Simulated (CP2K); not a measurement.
# Core excitations of hydroxyacetaldehyde

Aim: the absorption lines of gas-phase hydroxyacetaldehyde (C K and O K edges), atom by atom, and how they depend on functional, basis and the core-level correction.

Program: CP2K 2026.2. Level of theory: linear-response TDDFT with core-valence separation, all-electron GAPW. Results are calculated unless marked as measured.

### 1. Starting point

Bond lengths: O1–C2 1.228 Å, C2–C3 1.511 Å, C3–O4 1.416 Å, C2–H5 1.103 Å, C3–H6 1.093 Å, C3–H7 1.094 Å, O4–H8 0.975 Å. Angles: O1–C2–C3 123.5°, O1–C2–H5 121.1°, C3–C2–H5 115.4°, C2–C3–O4 110.7°, C2–C3–H6 108.5°, C2–C3–H7 110.2°, O4–C3–H6 108.9°, O4–C3–H7 109.5°, H6–C3–H7 108.9°, C3–O4–H8 106.9°.

### 2. Geometry

The start structure is a rough guess, built from the bonding pattern.

Input file run.inp:

```
&GLOBAL
  PROJECT mol
  RUN_TYPE GEO_OPT
  PRINT_LEVEL LOW
  PREFERRED_DIAG_LIBRARY SCALAPACK
&END GLOBAL
&MOTION
  &GEO_OPT
    OPTIMIZER BFGS
    MAX_ITER 60
    MAX_FORCE 6.0E-4
    MAX_DR 6.0E-3
    RMS_DR 3.0E-3
  &END GEO_OPT
&END MOTION
&FORCE_EVAL
  &DFT
    BASIS_SET_FILE_NAME BASIS_MOLOPT_UZH
    POTENTIAL_FILE_NAME POTENTIAL_UZH
    CHARGE 0
    &MGRID
      CUTOFF 320
      REL_CUTOFF 40
    &END MGRID
    &SCF
      EPS_SCF 1.0E-6
      MAX_SCF 60
    &END SCF
    &XC
      &XC_FUNCTIONAL PBE
      &END XC_FUNCTIONAL
    &END XC
  &END DFT
  &SUBSYS
    &CELL
      ABC 11 11 11
      PERIODIC XYZ
    &END CELL
    &TOPOLOGY
      &CENTER_COORDINATES
      &END CENTER_COORDINATES
    &END TOPOLOGY
    &COORD
      O    -1.896500    0.438200   -0.398900
      C    -0.998700   -0.201900    0.140900
      C     0.420600    0.300000    0.272300
      O     1.318700   -0.547600   -0.421100
      H    -1.188900   -1.200300    0.569900
      H     0.688100    0.309000    1.332300
      H     0.499700    1.317000   -0.122400
      H     1.156900   -0.414400   -1.373000
    &END COORD
    &KIND O
      BASIS_SET TZV2P-MOLOPT-PBE-GTH-q6
      POTENTIAL GTH-PBE-q6
    &END KIND
    &KIND C
      BASIS_SET TZV2P-MOLOPT-PBE-GTH-q4
      POTENTIAL GTH-PBE-q4
    &END KIND
    &KIND H
      BASIS_SET TZV2P-MOLOPT-PBE-GTH-q1
      POTENTIAL GTH-PBE-q1
    &END KIND
  &END SUBSYS
&END FORCE_EVAL
```

The run is started by

```bash
> OMP_NUM_THREADS=2 cp2k.psmp -i run.inp -o run.out
```

Numbers of over 12 decimals in the logs are rounded to 6 here.

Output:

```text
 [... set-up and first SCF ...]
    15 DIIS/Diag.  0.92E-06    0.6     0.00000096       -45.7724166483 -8.86E-12
  *** SCF run converged in    15 steps ***
  Electronic density on regular grids:        -24.0000000676       -0.0000000676
  Core density on regular grids:               23.9999999988       -0.0000000012
  Total charge density on r-space grids:       -0.0000000688
  Total charge density g-space grids:          -0.0000000688
  Overlap energy of the core charge distribution:               1.13004e-06
[...]
Total charge density on r-space grids:        0.0000001652
  Total charge density g-space grids:           0.0000001652
  Overlap energy of the core charge distribution:               1.02219e-06
  Self energy of the core charge distribution:               -115.371981
  Core Hamiltonian energy:                                     33.973678
  Hartree energy:                                              47.498319
  Exchange-correlation energy:                                -11.874680
  Total energy:                                               -45.774663
 ENERGY| Total FORCE_EVAL ( QS ) energy [hartree]            -45.774663
```

The job ended after 2.4 min (2 threads of Arm Neoverse V2, shared host; peak memory 0.73 GiB).

The optimisation converged. Bond lengths (Å): O1–C2 1.219, C2–C3 1.516, C3–O4 1.436, O–H 0.973, C–H 1.100 to 1.118.

### 3. C K edge, PBEh(45%), aug-cc-pVDZ

One atom of each bonding pattern is excited: C2 (bonded to C, O and H) and C3 (bonded to C, O and 2 H).

Input file run.inp:

```
&GLOBAL
  PROJECT mol
  RUN_TYPE ENERGY
  PRINT_LEVEL LOW
  PREFERRED_DIAG_LIBRARY SCALAPACK
&END GLOBAL
&FORCE_EVAL
  &DFT
    BASIS_SET_FILE_NAME EMSL_BASIS_SETS
    POTENTIAL_FILE_NAME POTENTIAL
    AUTO_BASIS RI_XAS MEDIUM
    CHARGE 0
    &MGRID
      CUTOFF 300
      REL_CUTOFF 50
      NGRIDS 5
    &END MGRID
    &QS
      METHOD GAPW
    &END QS
    &POISSON
      PERIODIC NONE
      PSOLVER WAVELET
    &END POISSON
    &SCF
      SCF_GUESS ATOMIC
      EPS_SCF 1.0E-07
      MAX_SCF 60
    &END SCF
    &XC
      &XC_FUNCTIONAL
        &HYB_GGA_XC_PBEH
          _BETA 0.45
        &END HYB_GGA_XC_PBEH
      &END XC_FUNCTIONAL
      &HF
        FRACTION 0.45
        &MEMORY
          MAX_MEMORY 4800
        &END MEMORY
      &END HF
    &END XC
    &XAS_TDP
      &DONOR_STATES
        DEFINE_EXCITED BY_INDEX
        ATOM_LIST 2 3
        STATE_TYPES 1s 1s
        N_SEARCH 4
        LOCALIZE
      &END DONOR_STATES
      TAMM_DANCOFF T
      N_EXCITED 30
      GRID C 150 200
      &KERNEL
        RI_REGION 3
        &XC_FUNCTIONAL
          &HYB_GGA_XC_PBEH
            _BETA 0.45
          &END HYB_GGA_XC_PBEH
        &END XC_FUNCTIONAL
        &EXACT_EXCHANGE
          FRACTION 0.45
        &END EXACT_EXCHANGE
      &END KERNEL
    &END XAS_TDP
    &LOCALIZE
    &END LOCALIZE
  &END DFT
  &SUBSYS
    &CELL
      ABC 12 12 12
      PERIODIC NONE
    &END CELL
    &TOPOLOGY
      &CENTER_COORDINATES
      &END CENTER_COORDINATES
    &END TOPOLOGY
    &COORD
      O    -1.911628    0.443947   -0.375577
      C    -1.000139   -0.186526    0.133066
      C     0.413180    0.343720    0.275857
      O     1.309319   -0.569583   -0.376679
      H    -1.139950   -1.243775    0.468709
      H     0.707211    0.355792    1.336243
      H     0.475516    1.365946   -0.127556
      H     1.146491   -0.509521   -1.334063
    &END COORD
    &KIND O
      BASIS_SET aug-cc-pVDZ
      POTENTIAL ALL
    &END KIND
    &KIND C
      BASIS_SET aug-cc-pVDZ
      POTENTIAL ALL
    &END KIND
    &KIND H
      BASIS_SET aug-cc-pVDZ
      POTENTIAL ALL
    &END KIND
  &END SUBSYS
&END FORCE_EVAL
```

Output:

```text
[banner, memory and clock lines left out]
 [... set-up lines ...]
 [... banner ...]
 TOTAL NUMBERS AND MAXIMUM NUMBERS
  Total number of            - Atomic kinds:                                   3
                             - Atoms:                                          8
                             - Shell sets:                                    52
                             - Shells:                                        56
                             - Primitive Cartesian functions:                 96
                             - Cartesian basis functions:                    136
                             - Spherical basis functions:                    128
  Maximum angular momentum of the orbital basis functions:                     2
 SCF PARAMETERS         Density guess:                                    ATOMIC
                        max_scf:                                              60
                        max_scf_history:                                       0
                        max_diis:                                              4
                        eps_scf:                                        1.00E-07
                        eps_scf_history:                                0.00E+00
                        eps_diis:                                       1.00E-01
                        eps_eigval:                                     1.00E-05
                        level_shift [a.u.]:                             0.000000
                        Mixing method:                           DIRECT_P_MIXING
                        No outer SCF
 Extrapolation method: initial_guess
 Number of electrons:                                                         32
 Number of occupied orbitals:                                                 16
 Number of molecular orbitals:                                                16
 Number of orbital functions:                                                128
 Number of independent orbital functions:                                    128
 SCF WAVEFUNCTION OPTIMIZATION
  Step     Update method      Time    Convergence         Total energy    Change
     1 P_Mix/Diag. 0.40E+00    5.0     0.42583603      -229.5356553489 -2.30E+02
     2 P_Mix/Diag. 0.40E+00    1.5     0.26085231      -229.1220519172  4.14E-01
     3 P_Mix/Diag. 0.40E+00    1.5     0.16173401      -228.9550341351  1.67E-01
     4 P_Mix/Diag. 0.40E+00    1.5     0.09981367      -228.8854490019  6.96E-02
     5 DIIS/Diag.  0.69E-02    1.5     0.06996102      -228.8551046660  3.03E-02
     6 DIIS/Diag.  0.58E-02    1.5     0.00742869      -228.8264875796  2.86E-02
     7 DIIS/Diag.  0.14E-01    1.5     0.01170232      -228.8260503160  4.37E-04
     8 DIIS/Diag.  0.90E-03    1.5     0.00127432      -228.8265802957 -5.30E-04
     9 DIIS/Diag.  0.43E-03    1.5     0.00042129      -228.8265820631 -1.77E-06
    10 DIIS/Diag.  0.69E-04    1.5     0.00004062      -228.8265824783 -4.15E-07
    11 DIIS/Diag.  0.54E-04    1.6     0.00003569      -228.8265824889 -1.06E-08
    12 DIIS/Diag.  0.32E-04    1.5     0.00001406      -228.8265824913 -2.36E-09
    13 DIIS/Diag.  0.21E-04    1.5     0.00000945      -228.8265824915 -2.22E-10
    14 DIIS/Diag.  0.28E-05    1.5     0.00000158      -228.8265824917 -2.07E-10
    15 DIIS/Diag.  0.14E-05    1.5     0.00000061      -228.8265824917 -7.59E-12
    16 DIIS/Diag.  0.54E-06    1.5     0.00000030      -228.8265824917 -2.19E-12
    17 DIIS/Diag.  0.37E-06    1.5     0.00000029      -228.8265824917 -9.09E-13
    18 DIIS/Diag.  0.35E-06    1.5     0.00000016      -228.8265824917 -3.13E-13
    19 DIIS/Diag.  0.20E-06    1.6     0.00000011      -228.8265824917  2.84E-13
    20 DIIS/Diag.  0.38E-07    1.5     0.00000002      -228.8265824917 -2.56E-13
  *** SCF run converged in    20 steps ***
  Electronic density on regular grids:        -24.5638275822        7.4361724178
  Core density on regular grids:               32.0000000000       -0.0000000000
  Hard and soft densities (Lebedev):         -141.7433262821     -134.3071533680
  Total Rho_soft + Rho1_hard - Rho1_soft      -32.0000004963
  Total charge density (r-space):              -0.0000004963
  Total Rho_soft + Rho0_soft (g-space):        -0.0000005592
  Overlap energy of the core charge distribution:               3.36539e-06
  Self energy of the core charge distribution:               -209.687630
  Core Hamiltonian energy:                                    -25.776266
  Hartree energy:                                              68.271712
  Exchange-correlation energy:                                 -7.215624
  Hartree-Fock Exchange energy:                               -12.680338
  GAPW| Exc from hard and soft atomic rho1:                    -9.321184
  GAPW| local Eh = 1 center integrals:                        -32.417255
  Total energy:                                              -228.826582
  !===========================================================================!
  !                              XAS TDP                                      !
  !    Starting TDDFPT driven X-rays absorption spectroscopy calculations     !
  !===========================================================================!
  # Create and initialize the XAS_TDP environment
 LOCALIZE| The spread relative to a set of orbitals is computed
 LOCALIZE| Orbitals to be localized: Those with index between          1 and        4
 LOCALIZE| Spread defined by the Berry phase operator
 LOCALIZE| Optimal unitary transformation generated by Jacobi algorithm
  XAS_TDP| Reference calculation: Restricted Closed-Shell Kohn-Sham
  XAS_TDP| Tamm-Dancoff Approximation (TDA): On
  XAS_TDP| Transition Dipole Representation: VELOCITY
  XAS_TDP| EPS_PGF_XAS: 1.0E-05 (= EPS_PGF_ORB)
  XAS_TDP| EPS_FILTER: 1.0E-10
  XAS_TDP| Radial Grid(s) Info: Kind,  na,  nr
                                   C, 150, 200
  XAS_TDP| RI Region's Radius:  3.00 Ang
  XAS_TDP| XC Kernel Functional(s) used for the kernel:
 [... set-up lines ...]
  XAS_TDP| Exact Exchange Kernel: Yes
  EXACT_EXCHANGE| Scale: 0.450
  EXACT_EXCHANGE| Potential : Coulomb
  EXACT_EXCHANGE| EPS_SCREENING: 1.0E-08
  XAS_TDP| Overlap matrix occupation:  1.00
  # Localizing core orbitals for better identification
    Spread Functional     sum_in -w_i ln(|z_in|^2)    sum_in w_i(1-|z_in|^2)
                          sum_in w_i(1-|z_in|^2)/n
    Initial Spread (Berry) :                 0.3040868975        0.3037653385
                                             0.0759413346
    Localization by iterative Jacobi rotation
    Localization  for spin   1 converged in      2 iterations
    Spread Functional     sum_in -w_i ln(|z_in|^2)    sum_in w_i(1-|z_in|^2)
                          sum_in w_i(1-|z_in|^2)/n
    Total Spread (Berry) :                   0.3037229572        0.3034023147
                                             0.0758505787
  # Diagonalize localized MOs wrt the KS matrix in the subspace of each excited
    atom for better donor state identification.
  # Assign the relevant subset of the    4  lowest energy MOs to excited atoms
                    Associated    Associated        Distance to   MO spread (Ang^2)
  Spin  MO index    atom index     atom kind    MO center (Ang)   -w_i ln(|z_ij|^2)
     1         3             2             C          1.135E-04           2.755E-02
     1         4             3             C          8.345E-05           2.755E-02
  # Integrating the xc kernel on the atomic grids ...
      Excited atom, natoms in RI_REGION:
                 2                    8
                 3                    8
  # Computing the RI 3-center Coulomb integrals ...
  # Computing the RI 3-center Exchange integrals for batch    1(/   1) of 2 atoms of kind: C
  # Start of calculations for donor state of type 1s for atom   2 of kind C
    The following localized MO(s) have been associated with the donor state(s)
    based on the overlap with the components of a minimal STO basis:
                                             Spin   MO index     overlap(sum)
                                                1          3          0.99562
    The next best overlap for spin 1 is 0.00000 for MO with index    1
    Mulliken population analysis retricted to the associated MO(s) yields:
                                                  Spin  MO index     charge
                                                     1         3      0.996
    Calculations done:
    First singlet XAS excitation energy (eV):                281.397180
  # Start of calculations for donor state of type 1s for atom   3 of kind C
    The following localized MO(s) have been associated with the donor state(s)
    based on the overlap with the components of a minimal STO basis:
                                             Spin   MO index     overlap(sum)
                                                1          4          0.99264
    The next best overlap for spin 1 is 0.00000 for MO with index    1
    Mulliken population analysis retricted to the associated MO(s) yields:
                                                  Spin  MO index     charge
                                                     1         4      0.993
    Calculations done:
    First singlet XAS excitation energy (eV):                283.602041
  !===========================================================================!
  !     End of TDDFPT driven X-rays absorption spectroscopy calculations      !
  !===========================================================================!
 ENERGY| Total FORCE_EVAL ( QS ) energy [hartree]           -228.826582
```

The job ended after 42 s (2 threads; peak memory 1.3 GiB).

128 basis functions. The leading line of an atom is its first one with 35 % of the strongest within 2.5 eV of its lowest line over the strength cut. The first lines with a strength over 0.0015, states within 0.01 eV together:

```csv
atom,energy (eV),states,"strength, one atom"
"C2 (bonded to C, O and H)",281.40,1,0.0682
,286.75,1,0.0148
,287.25,1,0.0038
,287.59,1,0.0024
,288.57,1,0.0020
,288.96,1,0.0053
,289.37,2,0.0042
"C3 (bonded to C, O and 2 H)",283.60,1,0.0071
,285.49,1,0.0163
,285.91,1,0.0191
,286.36,1,0.0170
,286.72,1,0.0112
,287.33,1,0.0116
,287.75,1,0.0028
```

On this uncorrected scale the thresholds (GW2X ionisation energy less its shift, from the run below) lie at C2 288.8 and C3 287.8 eV; lines above them are discretised continuum.

Broadened with Gaussians of full width 0.5 eV, alike atoms added (oscillator strength per eV; rows of zeros left out):

| E (eV) | sum | C2 | C3 |
| --- | --- | --- | --- |
| 280.75 | 0.001 | 0.001 | 0.000 |
| 281.00 | 0.022 | 0.022 | 0.000 |
| 281.25 | 0.101 | 0.101 | 0.000 |
| 281.50 | 0.114 | 0.114 | 0.000 |
| 281.75 | 0.032 | 0.032 | 0.000 |
| 282.00 | 0.002 | 0.002 | 0.000 |
| 283.25 | 0.003 | 0.000 | 0.003 |
| 283.50 | 0.012 | 0.000 | 0.012 |
| 283.75 | 0.010 | 0.000 | 0.010 |
| 284.00 | 0.002 | 0.000 | 0.002 |
| 285.00 | 0.002 | 0.000 | 0.002 |
| 285.25 | 0.017 | 0.000 | 0.017 |
| 285.50 | 0.036 | 0.000 | 0.036 |
| 285.75 | 0.042 | 0.000 | 0.042 |
| 286.00 | 0.042 | 0.000 | 0.042 |
| 286.25 | 0.041 | 0.002 | 0.040 |
| 286.50 | 0.052 | 0.014 | 0.039 |
| 286.75 | 0.056 | 0.028 | 0.027 |
| 287.00 | 0.034 | 0.018 | 0.016 |
| 287.25 | 0.032 | 0.010 | 0.021 |
| 287.50 | 0.027 | 0.008 | 0.020 |
| 287.75 | 0.025 | 0.005 | 0.020 |
| 288.00 | 0.042 | 0.003 | 0.038 |
| 288.25 | 0.039 | 0.003 | 0.037 |
| 288.50 | 0.046 | 0.005 | 0.042 |
| 288.75 | 0.061 | 0.009 | 0.053 |
| 289.00 | 0.057 | 0.013 | 0.044 |
| 289.25 | 0.051 | 0.017 | 0.034 |
| 289.50 | 0.035 | 0.023 | 0.012 |
| 289.75 | 0.023 | 0.019 | 0.004 |
| 290.00 | 0.027 | 0.018 | 0.009 |
| 290.25 | 0.025 | 0.011 | 0.014 |
| 290.50 | 0.022 | 0.011 | 0.011 |
| 290.75 | 0.029 | 0.023 | 0.006 |
| 291.00 | 0.026 | 0.021 | 0.005 |
| 291.25 | 0.022 | 0.018 | 0.005 |
| 291.50 | 0.022 | 0.019 | 0.003 |
| 291.75 | 0.020 | 0.016 | 0.003 |
| 292.00 | 0.015 | 0.012 | 0.003 |
| 292.25 | 0.018 | 0.016 | 0.002 |
| 292.50 | 0.025 | 0.020 | 0.005 |
| 292.75 | 0.021 | 0.013 | 0.008 |
| 293.00 | 0.019 | 0.010 | 0.008 |
| 293.25 | 0.030 | 0.007 | 0.023 |
| 293.50 | 0.036 | 0.008 | 0.028 |
| 293.75 | 0.025 | 0.009 | 0.016 |
| 294.00 | 0.040 | 0.006 | 0.034 |
| 294.25 | 0.047 | 0.005 | 0.042 |
| 294.50 | 0.050 | 0.021 | 0.029 |
| 294.75 | 0.058 | 0.034 | 0.024 |
| 295.00 | 0.036 | 0.015 | 0.021 |

### 4. GW2X correction, C K edge

Changed: GW2X switched on. The orbitals of the earlier run with this functional and basis are copied in, so most of the SCF is skipped.

Changes to run.inp since step 3:

```diff
@@ -25,3 +25,3 @@
     &SCF
-      SCF_GUESS ATOMIC
+      SCF_GUESS RESTART
       EPS_SCF 1.0E-07
@@ -64,2 +64,4 @@
       &END KERNEL
+      &GW2X
+      &END GW2X
     &END XAS_TDP
```

Output:

```text
 [... SCF ...]
 Total energy:                                              -228.826582
 [...]
  # Start of calculations for donor state of type 1s for atom   2 of kind C
    The following localized MO(s) have been associated with the donor state(s)
    based on the overlap with the components of a minimal STO basis:
                                             Spin   MO index     overlap(sum)
                                                1          3          0.99562
    The next best overlap for spin 1 is 0.00000 for MO with index    1
    Mulliken population analysis retricted to the associated MO(s) yields:
                                                  Spin  MO index     charge
                                                     1         3      0.996
    - GW2X correction for donor MO with spin  1 and MO index    3:
                             iteration                convergence (eV)
                                     1                       10.910815
                                     2                        1.176850
                                     3                        0.006719
      Final GW2X shift for this donor MO (eV):   7.011571
    Calculations done:
    First singlet XAS excitation energy (eV):                288.408751
    Ionization potentials for XPS (GW2X):                    295.834690
  # Start of calculations for donor state of type 1s for atom   3 of kind C
    The following localized MO(s) have been associated with the donor state(s)
    based on the overlap with the components of a minimal STO basis:
                                             Spin   MO index     overlap(sum)
                                                1          4          0.99264
    The next best overlap for spin 1 is 0.00000 for MO with index    1
    Mulliken population analysis retricted to the associated MO(s) yields:
                                                  Spin  MO index     charge
                                                     1         4      0.993
    - GW2X correction for donor MO with spin  1 and MO index    4:
                             iteration                convergence (eV)
                                     1                       11.328596
                                     2                        1.217552
                                     3                        0.007036
      Final GW2X shift for this donor MO (eV):   6.533316
    Calculations done:
    First singlet XAS excitation energy (eV):                290.135357
    Ionization potentials for XPS (GW2X):                    294.373205
  !===========================================================================!
  !     End of TDDFPT driven X-rays absorption spectroscopy calculations      !
  !===========================================================================!
 ENERGY| Total FORCE_EVAL ( QS ) energy [hartree]           -227.787965
```

Elapsed: 14 s, on 2 threads; peak memory 1.2 GiB.

The closing ENERGY line (-227.788 Ha) differs from the SCF total energy (-228.827 Ha); it is printed after the GW2X step and isn't used here.

Against PBEh(45%) in aug-cc-pVDZ, the leading lines move by +7.01 eV (C2, to 288.41) and +6.53 eV (C3, to 290.13).

```csv
atom,GW2X shift (eV),core ionisation energy (eV),leading line (eV),term value (eV)
C2,7.01,295.83,288.41,7.42
C3,6.53,294.37,290.13,4.24
```

(Continued in part 2 of 2.)

[Banner, clock and machine lines of the logs are left out without a mark of their own.]

[Logs are printed without paths, hosts, clocks, repeated set-up lines and the standing remarks that a program may print on its own settings, such as how far it seeks lower states.]

[Hosts, paths, dates, database ids (printed as entryN), source tags and the programs' standing remarks are cut or masked in the printed files.]
